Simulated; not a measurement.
# Calculated records

```xyz
5
Lattice="3.245 0.000 0.000 -1.622 2.810 0.000 0.000 0.000 42.884" Properties=species:S:1:pos:R:3 subject="The stack of honeycomb ZnO under 2H-WSSe, shifted by two thirds of the diagonal between two gates" method="plane-wave DFT, PBE-D3(BJ), built-in PAW (and 1 further level or step)" program="unnamed code" settings_of_one_run="cutoff 420 eV, 54×54×1 k-mesh, Fermi-Dirac occupations, smearing width 0.05 eV, 2 layers, gates two, opposite, displacement field 0, PAW set soft 2, distance from the layer to a gate 5 Å" cost="8 runs, 23 min in all on 4 threads of Arm Neoverse V1, shared host (the runs of this entry)" notes="The program’s warnings: xc potential rough in thin density. Spin-orbit coupling is left out, which matters for the bands of elements this heavy." gap_with_uncharged_gates="1.67 eV" electrostatic_distance_between_the_gates="8.79 Å" geometric_distance_between_the_gates="16.3 Å" gap_at_4p34_v_nm="1.74 eV"
O     1.622    0.937   18.300
Zn    0.000    1.873   18.338
Se    0.000    0.000   21.341
W     1.622    0.937   23.050
S     0.000    0.000   24.584
```

[Logs are printed without paths, hosts, clocks, repeated set-up lines and the standing remarks that a program may print on its own settings, such as how far it seeks lower states.]

[Hosts, paths, dates, database ids (printed as entryN), source tags and the programs' standing remarks are cut or masked in the printed files.]

[Maps of the electrostatic potential energy from the program leave out the sawtooth potential of an applied field or a dipole correction, so their vacuum need not be flat; planar profiles and work functions include it.]
